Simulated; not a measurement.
**Gaps and forces of Ge(100) slab, H on both faces (72 atoms) up the ladder of functionals**

Aim: see how levels and forces of Ge(100) slab, H on both faces (72 atoms) change from semilocal to hybrid functionals, and at what cost.

Method: Kohn-Sham DFT, PBE, PAW (set soft_2), plane waves.

## 1. The structure

The cell holds 72 atoms: 36 Ge and 36 H. Its edges and angles: a = 12.002 Å, b = 12.002 Å, c = 18.010 Å, α = 90.0°, β = 90.0°, γ = 90.0°. It derives from Ge (diamond-structure). Diamond-structure Ge (a = 5.658 Å), (100) slab of 4 atomic planes, 3 x 3 surface cells, H on the broken bonds of both faces, 12 Å of vacuum; displaced by a Gaussian of 0.02 Å. Regions: slab, 36 atoms (36 Ge); hydrogen, 36 atoms (36 H). Vacuum lies along c.

Before any run, some limits are plain. Only the Γ point is sampled, in a cell whose shortest periodic width is 12 Å.

## 2. Plane-wave single point

This run is the reference for what follows, at a cutoff of 420 eV.

File input.yaml:

```yaml
crystal:
  lattice:
    - [12.00243, 0.0, 0.0]
    - [0.0, 12.00243, 0.0]
    - [0.0, 0.0, 18.01019]
  atoms:
    - { symbol: Ge, position: [0.16692, 0.16853, 0.38065] }
    - { symbol: Ge, position: [0.0018, 0.16986, 0.46031] }
    - { symbol: Ge, position: [0.00106, 0.33303, 0.53834] }
    - { symbol: Ge, position: [0.17074, 0.0, 0.61762] }
    - { symbol: Ge, position: [0.16501, 0.49986, 0.38202] }
    - { symbol: Ge, position: [0.00286, 0.50231, 0.46208] }
    - { symbol: Ge, position: [0.00474, 0.66627, 0.53978] }
    - { symbol: Ge, position: [0.16586, 0.33149, 0.61781] }
    - { symbol: Ge, position: [0.16799, 0.83135, 0.38165] }
    - { symbol: Ge, position: [0.99997, 0.83474, 0.4617] }
    - { symbol: Ge, position: [0.00092, 0.0008, 0.5391] }
    - { symbol: Ge, position: [0.17053, 0.66861, 0.61721] }
    - { symbol: Ge, position: [0.50186, 0.16598, 0.38126] }
    - { symbol: Ge, position: [0.33812, 0.16784, 0.46213] }
    - { symbol: Ge, position: [0.33548, 0.33325, 0.53895] }
    - { symbol: Ge, position: [0.50042, 0.00111, 0.61614] }
    - { symbol: Ge, position: [0.50287, 0.49994, 0.38141] }
    - { symbol: Ge, position: [0.33492, 0.50243, 0.46304] }
    - { symbol: Ge, position: [0.33488, 0.66848, 0.53767] }
    - { symbol: Ge, position: [0.49939, 0.33275, 0.61851] }
    - { symbol: Ge, position: [0.50085, 0.83399, 0.38213] }
    - { symbol: Ge, position: [0.33375, 0.83551, 0.46107] }
    - { symbol: Ge, position: [0.334, 0.99975, 0.53852] }
    - { symbol: Ge, position: [0.50286, 0.66472, 0.61808] }
    - { symbol: Ge, position: [0.83466, 0.16928, 0.3833] }
    - { symbol: Ge, position: [0.66976, 0.16611, 0.46086] }
    - { symbol: Ge, position: [0.67015, 0.33562, 0.53816] }
    - { symbol: Ge, position: [0.83169, 0.99971, 0.61832] }
    - { symbol: Ge, position: [0.83725, 0.49799, 0.38117] }
    - { symbol: Ge, position: [0.6675, 0.49706, 0.46095] }
    - { symbol: Ge, position: [0.66782, 0.66702, 0.53878] }
    - { symbol: Ge, position: [0.83543, 0.33274, 0.61741] }
    - { symbol: Ge, position: [0.83452, 0.83348, 0.38332] }
    - { symbol: Ge, position: [0.66953, 0.83287, 0.46036] }
    - { symbol: Ge, position: [0.6694, 0.99849, 0.53873] }
    - { symbol: Ge, position: [0.83506, 0.66925, 0.61819] }
    - { symbol: H, position: [0.1667, 0.06091, 0.33401] }
    - { symbol: H, position: [0.1698, 0.27117, 0.33402] }
    - { symbol: H, position: [0.16671, 0.8957, 0.66871] }
    - { symbol: H, position: [0.16798, 0.10311, 0.66696] }
    - { symbol: H, position: [0.1719, 0.39712, 0.33211] }
    - { symbol: H, position: [0.16713, 0.60335, 0.33278] }
    - { symbol: H, position: [0.16934, 0.43682, 0.66534] }
    - { symbol: H, position: [0.16583, 0.23291, 0.66664] }
    - { symbol: H, position: [0.1687, 0.93712, 0.33388] }
    - { symbol: H, position: [0.16976, 0.72862, 0.33421] }
    - { symbol: H, position: [0.16814, 0.7686, 0.66981] }
    - { symbol: H, position: [0.16984, 0.55995, 0.66593] }
    - { symbol: H, position: [0.50466, 0.26855, 0.33299] }
    - { symbol: H, position: [0.50295, 0.06054, 0.33179] }
    - { symbol: H, position: [0.5037, 0.10466, 0.66748] }
    - { symbol: H, position: [0.50153, 0.89896, 0.66742] }
    - { symbol: H, position: [0.50081, 0.6044, 0.33398] }
    - { symbol: H, position: [0.50438, 0.39354, 0.33395] }
    - { symbol: H, position: [0.49916, 0.23042, 0.66877] }
    - { symbol: H, position: [0.50106, 0.43772, 0.66884] }
    - { symbol: H, position: [0.50036, 0.93549, 0.33407] }
    - { symbol: H, position: [0.49972, 0.73197, 0.33277] }
    - { symbol: H, position: [0.50399, 0.56286, 0.66937] }
    - { symbol: H, position: [0.50214, 0.77024, 0.66998] }
    - { symbol: H, position: [0.83686, 0.27225, 0.33195] }
    - { symbol: H, position: [0.83382, 0.06047, 0.33355] }
    - { symbol: H, position: [0.83378, 0.89482, 0.66665] }
    - { symbol: H, position: [0.83495, 0.10154, 0.66649] }
    - { symbol: H, position: [0.83835, 0.60418, 0.33255] }
    - { symbol: H, position: [0.83372, 0.39363, 0.33218] }
    - { symbol: H, position: [0.83541, 0.4398, 0.66829] }
    - { symbol: H, position: [0.83729, 0.22638, 0.66918] }
    - { symbol: H, position: [0.83645, 0.72824, 0.33715] }
    - { symbol: H, position: [0.83402, 0.93544, 0.33185] }
    - { symbol: H, position: [0.83369, 0.56288, 0.66943] }
    - { symbol: H, position: [0.83465, 0.77053, 0.66685] }
kpoints:
  mp_grid: { grid: [1, 1, 1] }
hamiltonian:
  xc: pbe
scf:
  occupations: { method: fixed }
output:
  forces: true
  populations: true
  dos:
    method: { smearing: { sigma: 0.08 } }
    de: 0.1
    projected:
      site_lists:
        Ge: [Ge]
        H: [H]
        slab: [0, 1, 2, 3, 4, 5, 6, 7, 8, 9, 10, 11, 12, 13, 14, 15, 16, 17, 18, 19, 20, 21, 22, 23, 24, 25, 26, 27, 28, 29, 30, 31, 32, 33, 34, 35]
        hydrogen: [36, 37, 38, 39, 40, 41, 42, 43, 44, 45, 46, 47, 48, 49, 50, 51, 52, 53, 54, 55, 56, 57, 58, 59, 60, 61, 62, 63, 64, 65, 66, 67, 68, 69, 70, 71]
  eigenvalues: true
  write_density: true
  write_potential: true
  volumetric_format: npy
```

Run with:

```
> dft run input.yaml --threads 4 --pin off --max-ram 8192MiB --backend cpu --events-out ev --progress --plain --runs-dir out
```

Numbers of over 12 decimals in the logs are rounded to 6 here.

The log of the run:

```text
Engine: dft, x86_64-unknown-linux-gnu
Pseudopotentials: kind: paw
Pseudopotential: Ge, paw, valence charge 14, recommended cutoff 420 eV (normal), Ge.paw
Pseudopotential: H, paw, valence charge 1, recommended cutoff 420 eV (normal), H.paw
[... 5 lines on functional and potentials left out ...]
Crystal: 72 atoms, lattice volume = 2594.518 Å³
Basis set: ecut = 420 eV, 50653 PW (Γ), exchange–correlation on 162×162×250 points (8 copies of the dense FFT grid, shifted against one another)
Bands: 342, of which v1, the nominal top of the filled ones, is band 270 counted from 1 (269 counted from 0)
Symmetry: 1 space group operations
Space group: P1 (ITA 1), of the structure as read, at distance tolerance 1.4e-4 Å
k-points: 1
[... 5 lines on functional and potentials left out ...]
Initial density: superposition of atomic densities (neutral atoms: chi_scale 0, normalization atom), corrected by the library's trained network
Initial wavefunctions: pseudopotential atomic-orbital guess
Functional: x = pbe(κ = 0.804, μ = 0.219515), c = pbe(β = 0.066725)
SCF iter   1: F=—  HF=-155174.147382 eV  |F-HF|=—  |Δ(HF+E_count)|=         —  Δρ=2.05e-3  dr2=2.35e-1  ethr=1.77e-3  ⟨swp⟩=5.0  Hψ=1069  notcnv=0  defer=66
preconditioner: auto → Resta (q_TF=auto, 2.100 Å⁻¹)  ε∞=1.6  [insulator: Δε(μ)=1.713 eV  Ē_g=21.868 eV  n_scr=380 (ndim 8)  ℏωp=16.9 eV  f_vac=0.575  ε∞_Penn≈1.6  vacuum switching on, ρ_ref=3.5e-2 e/Å³]
SCF iter   2: F=—  HF=-155174.119603 eV  |F-HF|=—  |Δ(HF+E_count)|=   2.78e-2  Δρ=1.26e-3  dr2=5.45e-2  ethr=4.35e-5  ⟨swp⟩=4.0  Hψ=720  notcnv=0  defer=70
SCF iter   3: F=—  HF=-155174.117421 eV  |F-HF|=—  |Δ(HF+E_count)|=   2.18e-3  Δρ=6.02e-4  dr2=1.16e-2  ethr=1.01e-5  ⟨swp⟩=4.0  Hψ=551  notcnv=0  defer=70
SCF iter   4: F=—  HF=-155174.118849 eV  |F-HF|=—  |Δ(HF+E_count)|=   1.43e-3  Δρ=2.35e-4  dr2=3.31e-3  ethr=2.16e-6  ⟨swp⟩=2.0  Hψ=331  notcnv=0  defer=70
SCF iter   5: F=—  HF=-155174.118841 eV  |F-HF|=—  |Δ(HF+E_count)|=   7.26e-6  Δρ=8.20e-5  dr2=1.84e-4  ethr=6.12e-7  ⟨swp⟩=2.0  Hψ=355  notcnv=0  defer=69
SCF iter   6: F=—  HF=-155174.118932 eV  |F-HF|=—  |Δ(HF+E_count)|=   9.01e-5  Δρ=2.99e-5  dr2=3.60e-5  ethr=3.40e-8  ⟨swp⟩=2.0  Hψ=485  notcnv=0  defer=65
SCF iter   7: F=—  HF=-155174.119307 eV  |F-HF|=—  |Δ(HF+E_count)|=   3.76e-4  Δρ=1.10e-5  dr2=3.78e-6  ethr=6.67e-9  ⟨swp⟩=2.0  Hψ=401  notcnv=0  defer=65
SCF iter   8: F=—  HF=-155174.119309 eV  |F-HF|=—  |Δ(HF+E_count)|=   1.57e-6  Δρ=4.98e-6  dr2=1.28e-6  ethr=6.99e-10  ⟨swp⟩=2.0  Hψ=471  notcnv=0  defer=65
SCF iter   9: F=-155174.119309 eV  HF=-155174.119309 eV  |F-HF|=3.38e-8  |Δ(HF+E_count)|=   5.64e-7  Δρ=1.42e-6  dr2=3.78e-8  ethr=1.85e-11  ⟨swp⟩=21.0  Hψ=2857  notcnv=0
SCF 1 converged in 9 iterations: F = -155174.119309 eV  dr2 = 3.78e-8
  greatest PAW one-centre occupation: 0.998 electrons in one spin orbital (limit 2), on the Ge atom at site 7 (counted from 0), in its partial waves of l = 2
WARN: The output density's exchange-correlation potential varies sharply where the density is thin. Do not read a vacuum level from v_tot or v_xc, or from such a field of the output density. On a cell that repeats whose density bears no net charge and no dipole along the vacuum's axis use v_es (v_loc + v_h of the components); [...]
SCF converged after 9 iterations
Free energy (F): -155174.119309 eV
Harris-Foulkes:  -155174.119309 eV  (|F-HF|=3.38e-8)
Internal energy: -155174.119309 eV  (E = F + TS)
E sigma→0 (E₀):  -155174.119309 eV
Fermi energy:    -0.538061 eV
--- Per-component energies (eV) ---
  E_band       = -9718.211322
  E_kinetic    = 4514.790107
  E_local      = -334899.177873  (includes V_loc(G=0)·N_el)
  E_nonlocal   = 15164.137402
  E_hartree    = 159800.928743
  E_xc         = -3038.669328
  E_vxc        = -2736.809945  (∫ρ·V_xc dr)
  E_paw        = -72774.462792  (= ΣΔE_a)
  E_vpaw       = -11362.950840  (= ΣTr[D̂ρ^β])
  E_aug_tail   = -0.033165  (compensation charges beyond the density's cutoff)
  E_ewald      = 76058.367597
  E_smearing   = -0.000000  (= −TS)
  E_closure    = -0.000000  (closes the sum)
  Σ components = -155174.119309   (vs F -155174.119309, Δ=0.00e0)
--- Forces (eV/Å), atoms counted from 1 ---
  atom   1  Ge     0.42550929    -0.69657775     0.98668243
  atom   2  Ge     0.00305046    -0.41727972    -0.17055180
  atom   3  Ge     0.04744957     0.29418815     0.31775067
  atom   4  Ge    -0.48978532    -0.29673357    -0.10601009
  atom   5  Ge     0.61127511     0.03417583     0.50091039
  atom   6  Ge    -0.29210048    -0.41494089    -0.32685708
  atom   7  Ge    -0.40215744     0.41251070     0.26695181
  atom   8  Ge     0.25736591     0.76441582    -1.01730186
  atom   9  Ge    -0.18195196     0.58350131     0.76262625
  atom  10  Ge     0.29461400    -0.17900023    -0.24553476
  atom  11  Ge     0.04621988     0.22280879     0.31777377
  atom  12  Ge     0.01356526    -0.62044640     0.16329948
  atom  13  Ge     0.25601917    -0.54041284     0.52293701
  atom  14  Ge    -0.55008814    -0.13813788    -0.66531725
[...]
atom  71  H     -0.00046407     0.68305866    -0.25154483
  atom  72  H      0.02288378     0.20455553     0.39040398
  max |Σ_I F_I| component: 2.48e-6 eV/Å
--- Band table (eV) ---
  k-point 0: bands = ["-24.5727", "-24.5515", "-24.5471", "-24.5302", [... 326 levels ...], "5.1278", "5.1381", "5.2339", "5.2449", "5.3564", "5.3886", "5.4323", "5.4515", "6.0805", "6.1021", "6.1335", "6.1401"]
--- Löwdin populations: 72 sites ---
  site symbol       q [e]
     0     Ge     13.8294
     1     Ge     13.9991
     2     Ge     13.9984
[...]
71      H      1.0380
  spilling = 0.003104 (of n_electrons = 540.000000)
```

The job ended after 22 s (4 threads of Intel Xeon Platinum 8488C (Sapphire Rapids), shared host; peak memory 2.7 GiB).

The program notes that the exchange-correlation potential is rough where the density is thin.

Read from the output:

- free energy: -155174.1193 eV
- free energy per atom: -2155.1961 eV/atom
- SCF cycles: 9
- r.m.s. force component: 0.3544 eV/Å
- longest force: 1.298 eV/Å
- Fermi energy: -0.5381 eV
- gap (highest filled to lowest empty level): 1.691 eV
- potential in mid-vacuum, over the Fermi level: 4.729 eV
- potential 4.5 Å over the upper face: 4.736 eV
- potential 4.5 Å under the lower face: 4.72 eV
- spilling of the projection: 0.003104

The r.m.s. force component of 0.35 eV/Å sets the scale for the differences below.

## 3. Functional HSE06

HSE06 mixes in a quarter of exact exchange at short range, which counters self-interaction, at a higher cost.

This step: Kohn-Sham DFT, HSE06, PAW (set soft_2), plane waves.

input.yaml: that of step 2 with these lines changed.

```diff
@@ -10,3 +10,3 @@
 hamiltonian:
-  xc: pbe
+  xc: hse06
 scf:
@@ -26,4 +26 @@
   eigenvalues: true
-  write_density: true
-  write_potential: true
-  volumetric_format: npy
```

The log of the run:

```text
[...]
davidson cushion auto → on  (no smearing: the cushion is to keep the highest requested band from converging to the state above it; pin scf.eigensolver.cushion to override)
Crystal: 72 atoms, lattice volume = 2594.518 Å³
Basis set: ecut = 420 eV, 50653 PW (Γ), exchange–correlation on 162×162×250 points (8 copies of the dense FFT grid, shifted against one another)
Bands: 342, of which v1, the nominal top of the filled ones, is band 270 counted from 1 (269 counted from 0)
Symmetry: 1 space group operations
[...]
k-points: 1
[...]
SCF iter   1: F=—  HF=-155174.142062 eV  |F-HF|=—  |Δ(HF+E_count)|=         —  Δρ=2.00e-3  dr2=2.26e-1  ethr=1.77e-3  ⟨swp⟩=17.0  Hψ=1579  notcnv=0
[...]
SCF iter   5: F=—  HF=-155174.144677 eV  |F-HF|=—  |Δ(HF+E_count)|=   3.92e-4  Δρ=1.08e-4  dr2=6.19e-4  ethr=1.10e-7  ⟨swp⟩=5.0  Hψ=1693  notcnv=0
SCF iter   6: F=-155174.144831 eV  HF=-155174.144770 eV  |F-HF|=6.08e-5  |Δ(HF+E_count)|=   9.30e-5  Δρ=5.58e-5  dr2=7.26e-5  ethr=1.10e-7  ⟨swp⟩=8.0  Hψ=919  notcnv=0
SCF 1 stopped early in 6 iterations: F = -155174.144831 eV  dr2 = 7.26e-5
[...]
Exchange kernel: α = 0.2500, screened, ω = 0.2079 Å⁻¹, Wigner–Seitz truncation, v(0) = 999.4020 eV·Å³, q-mesh 1×1×1, nearest image of the exchange supercell L = 12.00 Å, pair-density grid 54×54×80, without the augmentation charges, whose exchange is taken in its separable form (sized by the pseudopotential files, [...]
Frozen-core exchange: fock
SCF iter   1: F=—  HF=-155207.494429 eV  |F-HF|=—  |Δ(HF+E_count)|=         —  Δρ=6.88e-3  dr2=4.13e-1  ethr=1.34e-7  ⟨swp⟩=17.0  Hψ=2104  notcnv=0
[...]
SCF iter   7: F=—  HF=-155207.309855 eV  |F-HF|=—  |Δ(HF+E_count)|=   2.53e-5  Δρ=1.74e-5  dr2=7.96e-5  ethr=2.10e-8  ⟨swp⟩=4.0  Hψ=1064  notcnv=0
SCF iter   8: F=-155207.309839 eV  HF=-155207.309840 eV  |F-HF|=1.02e-6  |Δ(HF+E_count)|=   1.48e-5  Δρ=7.03e-6  dr2=8.56e-6  ethr=1.34e-8  ⟨swp⟩=5.0  Hψ=835  notcnv=0
SCF 2 stopped early in 8 iterations: F = -155207.309839 eV  dr2 = 8.56e-6
  Residual-converged pass: ⟨swp⟩=4.0  Hψ=964  notcnv=0  max |occ|·‖R‖ = 6.5e-6 eV (tolerance 6.7e-6 eV)  dr2=8.58e-6  dr2_onsite=4.26e-8  max |Δocc| = 0.0e0
hybrid outer 1: dexx = +1.863e-1 eV, tail = 5.99e-4 eV
[...]
Frozen-core exchange: fock
SCF iter   1: F=—  HF=-155207.315740 eV  |F-HF|=—  |Δ(HF+E_count)|=         —  Δρ=4.03e-5  dr2=3.81e-5  ethr=5.54e-7  ⟨swp⟩=7.0  Hψ=846  notcnv=0
[...]
SCF iter   5: F=-155207.315752 eV  HF=-155207.315752 eV  |F-HF|=5.84e-8  |Δ(HF+E_count)|=   1.67e-7  Δρ=9.35e-7  dr2=1.93e-8  ethr=5.91e-12  ⟨swp⟩=7.0  Hψ=1242  notcnv=0  defer=4
SCF 3 converged in 5 iterations: F = -155207.315752 eV  dr2 = 1.93e-8
[...]
hybrid outer 2: dexx = +1.211e-5 eV, tail = 2.81e-7 eV, Δε = 2.44e-3 eV (about 7.27e-5 eV left of the loop's levels), ΔF = 6.50e-3 eV/Å (tail 7.94e-4)
hybrid SCF converged: 2 outer / 13 inner (+6 warm-up), last move |dexx| = 1.21e-5 eV, tail = 2.81e-7 eV
Stability not checked: this state was not tested for a lower state beside it, because the functional holds exact exchange (a hybrid, or Hartree-Fock), whose exchange loop this test does not read (fock_operator; see scf.lower_state_search)
Free energy (F): -155207.315752 eV
Frozen-core exchange: fock
[...]
Internal energy: -155207.315752 eV  (E = F + TS)
E sigma→0 (E₀):  -155207.315752 eV
Fermi energy:    -0.985423 eV
[...]
Σ components = -155207.315752   (vs F -155207.315752, Δ=0.00e0)
--- Forces (eV/Å), atoms counted from 1 ---
  atom   1  Ge     0.44507835    -0.71093309     0.99279959
  atom   2  Ge    -0.00265012    -0.43394790    -0.16315236
  atom   3  Ge     0.05439780     0.30343110     0.32428711
  atom   4  Ge    -0.52546112    -0.29868744    -0.06610012
[...]
atom  72  H      0.02388611    -0.01218687     0.27237606
  max |Σ_I F_I| component: 1.15e-3 eV/Å
--- Band table (eV) ---
[...]
--- Löwdin populations: 72 sites ---
  site symbol       q [e]
     0     Ge     13.8005
     1     Ge     14.0027
     2     Ge     14.0020
[...]
71      H      1.0476
  spilling = 0.003297 (of n_electrons = 540.000000)
```

It took 4.4 min on 4 threads; peak memory 6.3 GiB; 17 min of CPU time.

Forces differ from the reference by 106 meV/Å r.m.s., 30 % of their size; the gap by +0.92 eV. It took 4.4 min and 19 cycles; the reference's time can't be set against it, since the two runs asked for unlike analyses.

Numbers from this run:

- free energy: -155207.3158 eV
- free energy per atom: -2155.6572 eV/atom
- SCF cycles: 19
- r.m.s. force component: 0.3964 eV/Å
- longest force: 1.306 eV/Å
- Fermi energy: -0.9854 eV
- gap (highest filled to lowest empty level): 2.611 eV
- spilling of the projection: 0.003297

Length of the force by element:

```csv
element,coordination,atoms,mean length of the force (eV/Å),spread,least,most
Ge,all,36,0.683,0.276,0.250,1.31
H,all,36,0.574,0.266,0.207,1.15
```

Löwdin charges by element (they lack the spilled electrons, 0.025 e an atom on average):

```csv
element,coordination,atoms,mean charge (e),spread,least,most
Ge,all,36,0.0974,0.099,-0.0059,0.205
H,all,36,-0.0479,0.002,-0.0523,-0.0442
```

By region:

```csv
region,atoms,mean length of the force (eV/Å)
slab,36,0.683
hydrogen,36,0.574
```

States in the cell by windows of 1 eV, zero at the Fermi level; the larger projections on atomic orbitals stand beside the total:

```csv
from (eV),to (eV),total,slab,Ge p,H s,hydrogen,Ge s
-14,-13,0.0,0.0,0.0,0.0,0.0,0.0
-13,-12,2.0,1.7,0.1,0.2,0.2,1.6
-12,-11,10.0,8.6,1.6,1.3,1.3,7.0
-11,-10,16.3,13.4,3.0,2.8,2.8,10.4
-10,-9,11.9,9.0,2.0,2.8,2.8,6.9
-9,-8,10.0,7.6,2.4,2.2,2.2,5.3
-8,-7,8.8,6.9,3.0,1.8,1.8,3.9
-7,-6,11.0,8.9,4.8,2.0,2.0,4.1
-6,-5,19.9,10.3,7.9,9.3,9.3,2.3
-5,-4,10.1,6.6,5.4,3.3,3.3,1.2
-4,-3,8.0,7.1,7.0,0.9,0.9,0.1
-3,-2,31.8,25.3,24.7,6.3,6.3,0.6
-2,-1,24.8,21.4,20.9,3.3,3.3,0.5
-1,0,14.2,12.7,12.6,1.4,1.4,0.0
0,1,1.1,1.1,1.1,0.0,0.0,0.0
1,2,0.0,0.0,0.0,0.0,0.0,0.0
2,3,13.8,12.2,6.7,0.7,0.7,5.6
3,4,24.2,18.8,13.6,2.8,2.8,5.2
4,5,24.9,16.2,12.6,2.4,2.4,3.6
```

The curve was stored every 0.10 eV, coarse against its broadening of 0.08 eV, so these counts are rough.

With fixed occupations the program's Fermi level is the highest filled level; weight inside the gap is the broadening of levels at its edges.

The stored curve holds about 180 of the 540 electrons; the rest, give or take the few that broadening carries across the Fermi level, lie in deeper levels below its range.

The levels nearest the highest filled one (over half full), pooled over k-points and spins:

```csv
level less the highest filled one (eV),occupation
-0.609,2
-0.541,2
-0.340,2
-0.131,2
-0.109,2
0,2
2.61,0
2.66,0
2.68,0
2.74,0
2.78,0
2.81,0
```

(Part 1 of 2 ends here.)

[Logs are printed without paths, hosts, clocks, repeated set-up lines and the standing remarks that a program may print on its own settings, such as how far it seeks lower states.]

[Hosts, paths, dates, database ids (printed as entryN), source tags and the programs' standing remarks are cut or masked in the printed files.]
